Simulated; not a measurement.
# Simulated STM of 1T-CdF2, 2 layers, AA

What would an STM show on 1T-CdF2, 2 layers, AA at several biases?

Calculated with an electronic-structure code; plane-wave DFT, PBE-D4, built-in PAW, in the first sound run; inputs show where later runs differ.

## (1) Starting point

The cell holds 6 atoms: 4 F and 2 Cd. Cell: a = 2.723 Å, b = 2.723 Å, c = 45.768 Å, α = 90.0°, β = 90.0°, γ = 120.0°. Vacuum lies along c.

## (2) Relaxing the slab

The starting cell is a guess, so the in-plane lattice and the atoms are relaxed first, with the slab cut off from its images along the normal.

Contents of input.yaml:

```yaml
crystal:
  lattice:
    - [2.723288, 0.0, 0.0]
    - [-1.361644, 2.3584365898, 0.0]
    - [0.0, 0.0, 45.7676157907]
  atoms:
    - { symbol: F, position: [0.6666666667, 0.3333333333, 0.4195106009] }
    - { symbol: Cd, position: [0.0, 0.0, 0.4450068809] }
    - { symbol: F, position: [0.3333333333, 0.6666666667, 0.4705031609] }
    - { symbol: F, position: [0.6666666667, 0.3333333333, 0.5294968391] }
    - { symbol: Cd, position: [0.0, 0.0, 0.5549931191] }
    - { symbol: F, position: [0.3333333333, 0.6666666667, 0.5804893991] }
  periodic: [true, true, false]
kpoints:
  mp_grid: { grid: [12, 12, 1] }
hamiltonian:
  xc: pbe
  dispersion: d4
scf:
  occupations: { method: fermi_dirac, width: 0.05 }
  convergence: { dr2_threshold: 1.0e-09 }
relax:
  f_tol: 0.015
  max_steps: 90
  cell: {}
output:
  write_potential: true
  write_density: true
  volumetric_format: npy
```

Command:

```bash
$ dft run input.yaml --threads 4 --pin off --max-ram 6144MiB --backend cpu --events-out ev --progress --plain --runs-dir out
```

Numbers of over 12 decimals in the logs are rounded to 6 here.

What it wrote:

```text
Warning: relax.cell: scf.convergence.dr2_threshold = 1e-9 eV is looser than the 1.98916516251e-10 eV advised for a relaxation that steers and ends on the stress (1e-10 eV for each atom of the cell: 6, times the square of relax.cell.stress_2d_tol = 0.05 N/m over 17.4 Å (the atoms' height at the walk's start and 5 Å past either face), 2.879e-2 GPa, over a crystal's default 0.05). What an SCF threshold leaves in a stress goes as its square root, and in the free energy as the threshold itself, and one threshold admits the most on a small cell: [figures from the program's tests cut] Set scf.convergence.dr2_threshold to 1.98916516251e-10 eV or tighter. [rest of the remark cut]
Engine: dft, x86_64-unknown-linux-gnu
Pseudopotentials: kind: paw
Pseudopotential: F, paw, valence charge 7, recommended cutoff 420 eV (normal), F.paw
Pseudopotential: Cd, paw, valence charge 20, recommended cutoff 420 eV (normal), Cd.paw
Functional definition: PBE
  parameter kappa = 0.804
  parameter beta = 0.066725
  exchange = pbe_x(kappa = kappa, mu = beta*pi^2/3)
  correlation = pbe_c(beta = beta)
Crystal: 6 atoms, lattice volume = 293.952 Å³
Basis set: ecut = 420 eV, 5763 PW (Γ), exchange–correlation on 40×40×640 points (8 copies of the dense FFT grid, shifted against one another)
Bands: 41, of which v1, the nominal top of the filled ones, is band 34 counted from 1 (33 counted from 0)
Symmetry: 12 space group operations
Space group: P-3m1 (ITA 164), of the structure as read, at distance tolerance 6.6e-5 Å
k-points: 19 of 144
Non-local potential: F, projectors of the file, l = 0: 2, l = 1: 2, l = 2: 1
Non-local potential: Cd, projectors of the file, l = 0: 3, l = 1: 2, l = 2: 2, l = 3: 1
PAW form: soft (Blöchl's): semilocal exchange-correlation on the pseudo side does not see the compensation charge
PAW one-centre angular grid: F, 110 points (default); XC on 64 Gauss nodes
PAW one-centre angular grid: Cd, 590 points (default); XC on 64 Gauss nodes
Initial density: superposition of atomic densities (neutral atoms: chi_scale 0, normalization atom), corrected by the library's trained network
Initial wavefunctions: pseudopotential atomic-orbital guess
Functional: x = pbe(κ = 0.804, μ = 0.219515), c = pbe(β = 0.066725)
SCF iter   1: F=—  HF=-19735.171418 eV  |F-HF|=—  |Δ(HF+E_count)|=         —  Δρ=4.27e-3  dr2=4.72e-2  ethr=1.77e-3  ⟨swp⟩=16.8  Hψ=6358  notcnv=0  defer=12
preconditioner: auto → Resta (q_TF=auto, 2.138 Å⁻¹)  ε∞=1.8  [insulator: Δε(μ)=4.197 eV  Ē_g=17.520 eV  σ=0.050 eV  W_gap=1.00  n_scr=30 (ndim 8)  ℏωp=15.6 eV  f_vac=0.782  D(μ)=0.00/eV (n_scr^D=0)  ε∞_Penn≈1.8  vacuum switching on, ρ_ref=2.2e-2 e/Å³]
SCF iter   2: F=—  HF=-19735.159266 eV  |F-HF|=—  |Δ(HF+E_count)|=   1.22e-2  Δρ=1.91e-3  dr2=6.01e-3  ethr=6.94e-5  ⟨swp⟩=4.5  Hψ=2092  notcnv=0  defer=31
SCF iter   3: F=—  HF=-19735.157646 eV  |F-HF|=—  |Δ(HF+E_count)|=   1.62e-3  Δρ=5.90e-4  dr2=1.12e-3  ethr=8.83e-6  ⟨swp⟩=3.8  Hψ=1855  notcnv=0  defer=31
SCF iter   4: F=—  HF=-19735.157649 eV  |F-HF|=—  |Δ(HF+E_count)|=   3.59e-6  Δρ=1.90e-4  dr2=9.97e-5  ethr=1.64e-6  ⟨swp⟩=4.1  Hψ=1571  notcnv=0  defer=32
SCF iter   5: F=—  HF=-19735.157621 eV  |F-HF|=—  |Δ(HF+E_count)|=   2.85e-5  Δρ=5.15e-5  dr2=8.27e-6  ethr=1.47e-7  ⟨swp⟩=4.5  Hψ=2065  notcnv=0  defer=32
SCF iter   6: F=—  HF=-19735.157633 eV  |F-HF|=—  |Δ(HF+E_count)|=   1.23e-5  Δρ=2.16e-5  dr2=9.99e-7  ethr=1.22e-8  ⟨swp⟩=3.7  Hψ=1828  notcnv=0  defer=33
SCF iter   7: F=—  HF=-19735.157734 eV  |F-HF|=—  |Δ(HF+E_count)|=   1.01e-4  Δρ=6.09e-6  dr2=1.05e-7  ethr=1.47e-9  ⟨swp⟩=3.7  Hψ=1912  notcnv=0  defer=36
SCF iter   8: F=—  HF=-19735.157734 eV  |F-HF|=—  |Δ(HF+E_count)|=   4.50e-8  Δρ=2.32e-6  dr2=1.67e-8  ethr=1.55e-10  ⟨swp⟩=3.3  Hψ=1704  notcnv=0  defer=36
SCF iter   9: F=-19735.157734 eV  HF=-19735.157734 eV  |F-HF|=6.44e-10  |Δ(HF+E_count)|=   1.97e-9  Δρ=3.56e-7  dr2=4.28e-10  ethr=1.47e-12  ⟨swp⟩=10.8  Hψ=7455  notcnv=0
SCF 1 converged in 9 iterations: F = -19735.157734 eV  dr2 = 4.28e-10
  greatest PAW one-centre occupation: 1.002 electrons in one spin orbital (limit 2), on the Cd atom at site 4 (counted from 0), in its partial waves of l = 1
relax step   1: F+E_penalty+E_count = -19735.15773393 eV  Δ(F+E_penalty+E_count) = +0.000e0 eV  max|allowed force component| = 7.120e0 eV/Å  Δτ_max = 0.0000 Å  P = +119.326 N/m  Ω = 293.952 Å³  fix = [c, alpha, beta]  reactions: c +0.000 N/m  (9 SCF iters, accepted)
Crystal: 6 atoms, lattice volume = 323.276 Å³
Basis set: ecut = 420 eV, 6345 PW (Γ), exchange–correlation on 40×40×640 points (8 copies of the dense FFT grid, shifted against one another)
Initial density: handed on by an earlier stage of this run
Initial wavefunctions: those handed on with the density
iter 1 solved again at ethr=6.98e-4 eV; its pass at ethr=3.10e-3 eV (dr2=4.75e-1 eV) is discarded
SCF iter   1: F=—  HF=-19740.716920 eV  |F-HF|=—  |Δ(HF+E_count)|=         —  Δρ=1.50e-2  dr2=4.74e-1  ethr=6.98e-4  ⟨swp⟩=3.2  Hψ=5824  notcnv=0  defer=1
preconditioner: auto → Resta (q_TF=auto, 2.104 Å⁻¹)  ε∞=1.8  [insulator: Δε(μ)=3.669 eV  Ē_g=16.361 eV  σ=0.050 eV  W_gap=1.00  n_scr=30 (ndim 8)  ℏωp=14.9 eV  f_vac=0.782  D(μ)=0.00/eV (n_scr^D=0)  ε∞_Penn≈1.8  vacuum switching on, ρ_ref=1.9e-2 e/Å³]
SCF iter   2: F=—  HF=-19740.541899 eV  |F-HF|=—  |Δ(HF+E_count)|=   1.75e-1  Δρ=3.56e-3  dr2=3.98e-2  ethr=6.96e-4  ⟨swp⟩=4.3  Hψ=2102  notcnv=0  defer=23
SCF iter   3: F=—  HF=-19740.530112 eV  |F-HF|=—  |Δ(HF+E_count)|=   1.18e-2  Δρ=1.48e-3  dr2=4.39e-3  ethr=5.86e-5  ⟨swp⟩=4.3  Hψ=2009  notcnv=0  defer=30
SCF iter   4: F=—  HF=-19740.529556 eV  |F-HF|=—  |Δ(HF+E_count)|=   5.56e-4  Δρ=4.93e-4  dr2=3.55e-4  ethr=6.45e-6  ⟨swp⟩=3.2  Hψ=1594  notcnv=0  defer=35
SCF iter   5: F=—  HF=-19740.529786 eV  |F-HF|=—  |Δ(HF+E_count)|=   2.30e-4  Δρ=1.49e-4  dr2=4.31e-5  ethr=5.22e-7  ⟨swp⟩=3.2  Hψ=1616  notcnv=0  defer=35
SCF iter   6: F=—  HF=-19740.529844 eV  |F-HF|=—  |Δ(HF+E_count)|=   5.75e-5  Δρ=3.74e-5  dr2=3.32e-6  ethr=6.33e-8  ⟨swp⟩=2.9  Hψ=1596  notcnv=0  defer=35
SCF iter   7: F=—  HF=-19740.529956 eV  |F-HF|=—  |Δ(HF+E_count)|=   1.12e-4  Δρ=1.62e-5  dr2=6.10e-7  ethr=4.89e-9  ⟨swp⟩=3.6  Hψ=1722  notcnv=0  defer=36
SCF iter   8: F=—  HF=-19740.529956 eV  |F-HF|=—  |Δ(HF+E_count)|=   4.83e-8  Δρ=3.78e-6  dr2=2.25e-8  ethr=8.97e-10  ⟨swp⟩=3.7  Hψ=1655  notcnv=0  defer=36
SCF iter   9: F=-19740.529956 eV  HF=-19740.529956 eV  |F-HF|=1.16e-9  |Δ(HF+E_count)|=   2.56e-8  Δρ=6.10e-7  dr2=6.21e-10  ethr=1.47e-12  ⟨swp⟩=11.0  Hψ=7472  notcnv=0
SCF 2 converged in 9 iterations: F = -19740.529956 eV  dr2 = 6.21e-10
[...]
relax step  16: F+E_penalty+E_count = -19744.58843624 eV  Δ(F+E_penalty+E_count) = +2.454e-4 eV  max|allowed force component| = 2.042e-3 eV/Å  Δτ_max = 0.0019 Å  P = -0.022 N/m  Ω = 493.993 Å³  energy of the carried Pulay correction = -1.896e-2 eV  fix = [c, alpha, beta]  reactions: c -0.000 N/m  (7 SCF iters, accepted)
relax step  17: F+E_penalty+E_count = -19744.60973815 eV  Δ(F+E_penalty+E_count) = -2.130e-2 eV  max|allowed force component| = 1.128e-3 eV/Å  Δτ_max = 0.0000 Å  P = +0.143 N/m  Ω = 493.993 Å³  fix = [c, alpha, beta]  reactions: c +0.000 N/m  stress off target by 1.43e-1 N/m on what of the cell is left free  SCF on the basis re-selected at this cell (its energy is not comparable with the rows above)  (7 SCF iters)
relax step  18: F+E_penalty+E_count = -19744.60913447 eV  Δ(F+E_penalty+E_count) = +6.037e-4 eV  max|allowed force component| = 1.304e-4 eV/Å  Δτ_max = 0.0056 Å  P = +0.006 N/m  Ω = 495.123 Å³  energy of the carried Pulay correction = -7.234e-4 eV  fix = [c, alpha, beta]  reactions: c +0.000 N/m  (8 SCF iters, accepted)
iter 1 solved again at ethr=2.55e-6 eV; its pass at ethr=3.10e-3 eV (dr2=1.73e-3 eV) is discarded
SCF iter   1: F=—  HF=-19744.609516 eV  |F-HF|=—  |Δ(HF+E_count)|=         —  Δρ=1.19e-5  dr2=5.50e-8  ethr=2.55e-6  ⟨swp⟩=4.7  Hψ=7353  notcnv=0  defer=1
eigensolver tolerance schedule: the retry pair's looser diagonalisation over-reported the residual by 31513.12 of it (diagonalisation noise at an unbounded share of the residual, at the tolerance the schedule requests for it); recorded, not acted on — ethr = c·dr2/N_el stays at c = 1.0e-1
preconditioner: auto → Resta (q_TF=auto, 1.960 Å⁻¹)  ε∞=1.7  [insulator: Δε(μ)=3.503 eV  Ē_g=14.469 eV  σ=0.050 eV  W_gap=1.00  n_scr=28 (ndim 8)  ℏωp=12.0 eV  f_vac=0.810  D(μ)=0.00/eV (n_scr^D=0)  ε∞_Penn≈1.7  vacuum switching on, ρ_ref=1.5e-2 e/Å³]
SCF iter   2: F=—  HF=-19744.609707 eV  |F-HF|=—  |Δ(HF+E_count)|=   1.91e-4  Δρ=5.94e-6  dr2=1.65e-8  ethr=8.09e-11  ⟨swp⟩=5.2  Hψ=2890  notcnv=0
SCF iter   3: F=—  HF=-19744.609767 eV  |F-HF|=—  |Δ(HF+E_count)|=   6.04e-5  Δρ=1.82e-6  dr2=8.49e-9  ethr=2.43e-11  ⟨swp⟩=2.8  Hψ=1410  notcnv=0
SCF iter   4: F=—  HF=-19744.609774 eV  |F-HF|=—  |Δ(HF+E_count)|=   6.42e-6  Δρ=6.73e-7  dr2=1.28e-9  ethr=1.25e-11  ⟨swp⟩=2.9  Hψ=1418  notcnv=0
iter 5 met the thresholds in force, and the SCF goes on: an eigenvalue changes by 7.27 meV, over its tolerance of 1.01 meV (output.eigenvalues, Limitations)
SCF iter   5: F=-19744.609775 eV  HF=-19744.609775 eV  |F-HF|=2.94e-7  |Δ(HF+E_count)|=   7.57e-7  Δρ=1.56e-7  dr2=3.78e-11  ethr=1.47e-12  ⟨swp⟩=21.2  Hψ=6128  notcnv=0
iter 6 met the thresholds in force, and the SCF goes on: an eigenvalue changes by 7.42 meV, over its tolerance of 1.00 meV (output.eigenvalues, Limitations)
SCF iter   6: F=-19744.609775 eV  HF=-19744.609775 eV  |F-HF|=6.42e-8  |Δ(HF+E_count)|=   2.30e-7  Δρ=4.45e-8  dr2=4.65e-12  ethr=1.00e-12  ⟨swp⟩=10.1  Hψ=4528  notcnv=0
Mixer restart at iter 6: flushing history
SCF iter   7: F=-19744.609775 eV  HF=-19744.609775 eV  |F-HF|=6.55e-11  |Δ(HF+E_count)|=   6.38e-8  Δρ=5.97e-8  dr2=1.13e-11  ethr=1.00e-12  ⟨swp⟩=10.6  Hψ=4544  notcnv=0
SCF 19 converged in 7 iterations: F = -19744.609775 eV  dr2 = 1.13e-11
relax step  19: F+E_penalty+E_count = -19744.60977482 eV  Δ(F+E_penalty+E_count) = -6.404e-4 eV  max|allowed force component| = 1.304e-4 eV/Å  Δτ_max = 0.0000 Å  P = +0.011 N/m  Ω = 495.123 Å³  fix = [c, alpha, beta]  reactions: c +0.000 N/m  stress off target by 1.10e-2 N/m on what of the cell is left free  SCF on the basis re-selected at this cell (its energy is not comparable with the rows above)  (7 SCF iters)
basis re-selected at this cell: Δ(F+E_penalty+E_count) = -6.404e-4 eV, ΔP = +0.005 N/m vs the last step (what re-selecting the basis moved, of the pressure what is left beyond the Pulay correction that the steps carried, after the strain that the cell walked since its last selection, with what the two solves' SCF thresholds leave and, on support functions, any second-order correction that the steps lacked; it is no m [...]
WARN: The output density's exchange-correlation potential varies sharply where the density is thin. Do not read a vacuum level from v_tot or v_xc, or from such a field of the output density. On a cell that repeats whose density bears no net charge and no dipole along the vacuum's axis use v_es (v_loc + v_h of the components); under efield.dipole_correction with no amplitude use v_es + v_field, which holds any externa [...]
SCF converged after 7 iterations
an eigenvalue changed by more than its tolerance at an iteration that met the thresholds in force, so the SCF went on 2 times, its first undamped step at iteration 6: the last check found none over its tolerance
Free energy (F): -19744.609775 eV
Harris-Foulkes:  -19744.609775 eV  (|F-HF|=6.55e-11)
Internal energy: -19744.609775 eV  (E = F + TS)
E sigma→0 (E₀):  -19744.609775 eV
Fermi energy:    -6.940500 eV
--- Per-component energies (eV) ---
  E_band       = -1992.933000
  E_kinetic    = 1833.631274
  E_local      = -351734.834663  (includes V_loc(G=0)·N_el)
  E_nonlocal   = 367.339560
  E_hartree    = 174871.600483
  E_xc         = -669.506248
  E_vxc        = -847.999498  (∫ρ·V_xc dr)
  E_paw        = -8974.581829  (= ΣΔE_a)
  E_vpaw       = -1354.279134  (= ΣTr[D̂ρ^β])
  E_aug_tail   = 0.008263  (compensation charges beyond the density's cutoff)
  E_ewald      = 164562.454985
  E_disp       = -0.721602  (pairwise vdW)
  E_smearing   = -0.000000  (= −TS)
  E_closure    = -0.000000  (closes the sum)
  Σ components = -19744.609775   (vs F -19744.609775, Δ=0.00e0)
--- Forces (eV/Å), atoms counted from 1 ---
  atom   1  F     -0.00000000     0.00000000    -0.00013039
  atom   2  Cd    -0.00000000     0.00000000     0.00012897
  atom   3  F      0.00000000    -0.00000000     0.00007729
  atom   4  F     -0.00000000     0.00000000    -0.00007729
  atom   5  Cd     0.00000000    -0.00000000    -0.00012897
  atom   6  F      0.00000000    -0.00000000     0.00013039
  max |Σ_I F_I| component: 6.07e-18 eV/Å
--- 2D stress c σ (N/m, compression-positive) ---
        0.010975       0.000000      -0.000000
        0.000000       0.010975      -0.000000
       -0.000000      -0.000000       0.000000
  P = ½ c Tr σ = 0.0110 N/m
--- Band table (eV; the first three rows and the last of 19) ---
  k-point 0: bands = [... 30 lower, -8.8550, -8.8550, -8.7883, -8.7883, -5.2851, -4.4128, -1.5935 (-1.5935°), -0.6779 (-0.6779°), ... 3 higher]
  k-point 1: bands = [... 30 lower, -8.9366, -8.8887, -8.8738, -8.8027, -5.0671, -4.2465, -1.4555 (-1.4555°), -0.5567 (-0.5567°), ... 3 higher]
  k-point 2: bands = [... 30 lower, -9.1504, -9.0727, -8.9105, -8.8299, -4.4829, -3.7841, -1.0744 (-1.0744°), -0.2140 (-0.2140°), ... 3 higher]
  k-point 18: bands = [... 30 lower, -9.2143, -9.2143, -8.9713, -8.9713, -1.1131, -0.8293, 1.5976, 2.1727, ... 3 higher]
  ° read free of the cell's end (the report's vacuum.weakly_bound_levels)
  °? not known for the slab's own: over its row's bound_up_to_ev there, or no deeper under its free states than its continued_xc_part_ev in size
--- Relaxed structure (15 steps of the walk, 15 accepted, 4 SCFs on fresh bases) ---
  F+E_penalty+E_count = -19744.60977482 eV   max|allowed force component| = 1.304e-4 eV/Å   (the final SCF, on the basis selected at the relaxed cell)
  cell:  # Å, volume = 495.1234 Å³
    - [3.534372, 0.0, 0]
    - [-1.767186, 3.060856, 0]
    - [0, 0, 45.7676157907]
  atoms:
    - { symbol: F, position: [0.666667, 0.333333, 0.431711] }
    - { symbol: Cd, position: [1.0738006076922333e-17, 0, 0.453639] }
    - { symbol: F, position: [0.333333, 0.666667, 0.475395] }
    - { symbol: F, position: [0.666667, 0.333333, 0.524605] }
    - { symbol: Cd, position: [-1.0738006076922333e-17, 0, 0.546361] }
    - { symbol: F, position: [0.333333, 0.666667, 0.568289] }
```

Run time: 90 s. Hardware: 4 threads of Intel Xeon 6975P-C (Granite Rapids), shared host; peak memory 1.1 GiB.

Relaxation path:

| step | energy less that of the first step (eV) | largest force component (eV/Å) | volume (Å³) |
| --- | --- | --- | --- |
| 1 | 0.0000 | 7.1196 | 293.95 |
| 2 | -5.3722 | 2.4298 | 323.28 |
| 3 | -7.0545 | 0.8290 | 354.01 |
| 4 | -7.6334 | 0.1392 | 386.38 |
| 5 | -7.6519 | 0.0248 | 395.42 |
| 6 | -7.6532 | 0.0075 | 394.39 |
| 7* | -8.4769 | 0.0285 | 394.39 |
| 8 | -8.9957 | 0.1315 | 429.17 |
| 9 | -9.1848 | 0.0672 | 465.42 |
| 10 | -9.1861 | 0.0143 | 471.79 |
| 11 | -9.1875 | 0.0048 | 471.03 |
| 12* | -9.4015 | 0.0085 | 471.03 |
| 13 | -9.4316 | 0.0080 | 484.84 |
| 14 | -9.4231 | 0.0859 | 497.82 |
| 15 | -9.4309 | 0.0077 | 493.73 |
| 16 | -9.4307 | 0.0020 | 493.99 |
| 17* | -9.4520 | 0.0011 | 493.99 |
| 18 | -9.4514 | 0.0001 | 495.12 |
| 19* | -9.4520 | 0.0001 | 495.12 |

Relaxation steps marked * repeat the geometry before them on a plane-wave basis chosen anew for their cell, so energy and pressure can jump there.

Forces are held to the 12 operations that the run works with; a distortion that breaks them can't arise in this run.

| cell as run | before | after | change |
| --- | --- | --- | --- |
| a (Å) | 2.723 | 3.534 | +29.8 % |
| b (Å) | 2.723 | 3.534 | +29.8 % |

The atoms that moved most (Å, along periodic axes as changes of fractional coordinates times the final cell, across vacuum about the mean position):

| atom | dx | dy | dz | length |
| --- | --- | --- | --- | --- |
| F6 | 0.000 | 0.000 | -0.558 | 0.558 |
| F1 | 0.000 | 0.000 | 0.558 | 0.558 |
| Cd5 | 0.000 | 0.000 | -0.395 | 0.395 |
| Cd2 | 0.000 | 0.000 | 0.395 | 0.395 |
| F3 | 0.000 | 0.000 | 0.224 | 0.224 |
| F4 | 0.000 | 0.000 | -0.224 | 0.224 |

Final coordinates:

```xyz
6
Lattice="3.5344 0.0000 0.0000 -1.7672 3.0609 0.0000 0.0000 0.0000 45.7676" Properties=species:S:1:pos:R:3
F     1.7672    1.0203   19.7584
Cd    0.0000    0.0000   20.7620
F     0.0000    2.0406   21.7577
F     1.7672    1.0203   24.0099
Cd    0.0000    0.0000   25.0056
F     0.0000    2.0406   26.0092
```

This step gave:

- gap on the k-mesh: 3.503 eV

The lattice constant a goes from 2.723 to 3.534 Å.

(Part 1 of 4 ends here.)

[Logs are printed without paths, hosts, clocks, repeated set-up lines and the standing remarks that a program may print on its own settings, such as how far it seeks lower states.]

[Hosts, paths, dates, database ids (printed as entryN), source tags and the programs' standing remarks are cut or masked in the printed files.]
